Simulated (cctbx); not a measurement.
# Accept or mend?

Cell a = 6.3260 Å, b = 8.9140 Å, c = 6.2350 Å, α = 90.00°, β = 90.00°, γ = 90.00°; space group C222 (no. 21).

The data are simulated with cctbx, not measured: Ag Kα, λ = 0.56087 Å, to d = 0.84 Å, 50 % of the full sphere, strongest reflection 70000 counts, noise from counting, a 3 % proportional error and a noise floor of 4 counts (s.d.); no absorption.

An isotropic refinement with weights 1/σ² prints:

```text
Rint 0.020, 300 unique reflections to 0.84 A
cycle     R1     wR2    GooF  max shift (A)
   1  0.0208  0.0862   2.667   0.29150
   9  0.0147  0.0393   1.216   0.00048
final R1 0.0147 wR2 0.0393 GooF 1.216  parameters 20  data/parameter 15.0
atom        x        y        z      Ueq    occ   su(xyz)  su(Uiso or U11)
Bi1    0.25000  0.25000  0.73997   0.0050  1.000  0.00005  0.0003
Ir1    0.00000  0.00000  0.00000   0.0039  1.000  0.00000  0.0004
Ir2    0.50000  0.00000  0.50000   0.0051  1.000  0.00000  0.0004
O1     0.75474  0.00273  0.74605   0.0083  1.000  0.00191  0.0015
O2     0.50000  0.23729  0.50000   0.0096  1.000  0.00176  0.0020
O3     0.50000  0.74001  0.00000   0.0119  1.000  0.00221  0.0021
Li1    0.25000  0.75000  0.75726   0.0104  1.000  0.00199  0.0123
Li2    0.50000  0.00000  0.00000   0.0063  1.000  0.00000  0.0145
Li3    0.00000  0.00000  0.50000   0.0179  1.000  0.00000  0.0172
Li4    0.68186  0.87367  0.26019   1.0000  1.000  0.08078  0.3634
difference map: max 1.61 min -1.64 rms 0.28
Q1    0.1661  0.2469  0.7374    8    1.67  0.53 A from Bi1
Q2    0.0841  0.0000  0.0000    4    1.12  0.53 A from Ir1
Q3    0.0000  0.0000  0.4185    4    1.12  0.51 A from Li3
Q4    0.0825  0.5000  0.5000    4    1.07  0.52 A from Ir2
Q5    0.0000  0.5000  0.1211    4    0.95  0.75 A from Li2
Q6    0.2500  0.2500  0.0451    4    0.91  1.23 A from Li1
```

Q: Accept it or mend it, and why?

Mend it. The fault: spurious atom: Li4. Against the right model at the same level, R1 goes from 0.0146 to 0.0147 and GooF from 1.20 to 1.22 and Li4 takes U = the program's ceiling. A site with no density behind it hides by a very large U or drifts.

The compound is Li2BiIrO4. The right model at the same level gives:

```text
Rint 0.020, 300 unique reflections to 0.84 A
cycle     R1     wR2    GooF  max shift (A)
   1  0.1188  0.2961   9.096   0.08416
   3  0.0146  0.0391   1.200   0.00001
final R1 0.0146 wR2 0.0391 GooF 1.200  parameters 16  data/parameter 18.8
atom        x        y        z      Ueq    occ   su(xyz)  su(Uiso or U11)
Bi1    0.25000  0.25000  0.73996   0.0050  1.000  0.00005  0.0002
Ir1    0.00000  0.00000  0.00000   0.0039  1.000  0.00000  0.0004
Ir2    0.50000  0.00000  0.50000   0.0050  1.000  0.00000  0.0004
O1     0.75441  0.00253  0.74604   0.0083  1.000  0.00195  0.0015
O2     0.50000  0.23745  0.50000   0.0098  1.000  0.00174  0.0020
O3     0.50000  0.74050  0.00000   0.0122  1.000  0.00224  0.0020
Li1    0.25000  0.75000  0.75693   0.0082  1.000  0.00184  0.0117
Li2    0.50000  0.00000  0.00000   0.0087  1.000  0.00000  0.0150
Li3    0.00000  0.00000  0.50000   0.0202  1.000  0.00000  0.0177
difference map: max 1.60 min -1.66 rms 0.28
Q1    0.1661  0.2470  0.7374    8    1.66  0.53 A from Bi1
Q2    0.0000  0.0000  0.4186    4    1.11  0.51 A from Li3
Q3    0.0823  0.5000  0.5000    4    1.07  0.52 A from Ir2
Q4    0.0842  0.0000  0.0000    4    1.07  0.53 A from Ir1
Q5    0.0000  0.5000  0.1212    4    0.98  0.76 A from Li2
Q6    0.2500  0.2500  0.0462    4    0.91  1.23 A from Li1
```

The model was made for the exercise: a known structure type with other elements put in, its volume estimated, not relaxed; displacement parameters are assumed.

Wall times of the underlying runs (cctbx, Li2BiIrO4), all on 1 thread of Arm Neoverse V2, shared host:

| run | wall time |
| --- | --- |
| refinement | 0.4 s |
| refinement (altered settings) | 0.6 s |

[Middle refinement cycles are left out of these outputs.]

[Logs are printed without paths, hosts, clocks, repeated set-up lines and the standing remarks that a program may print on its own settings, such as how far it seeks lower states.]
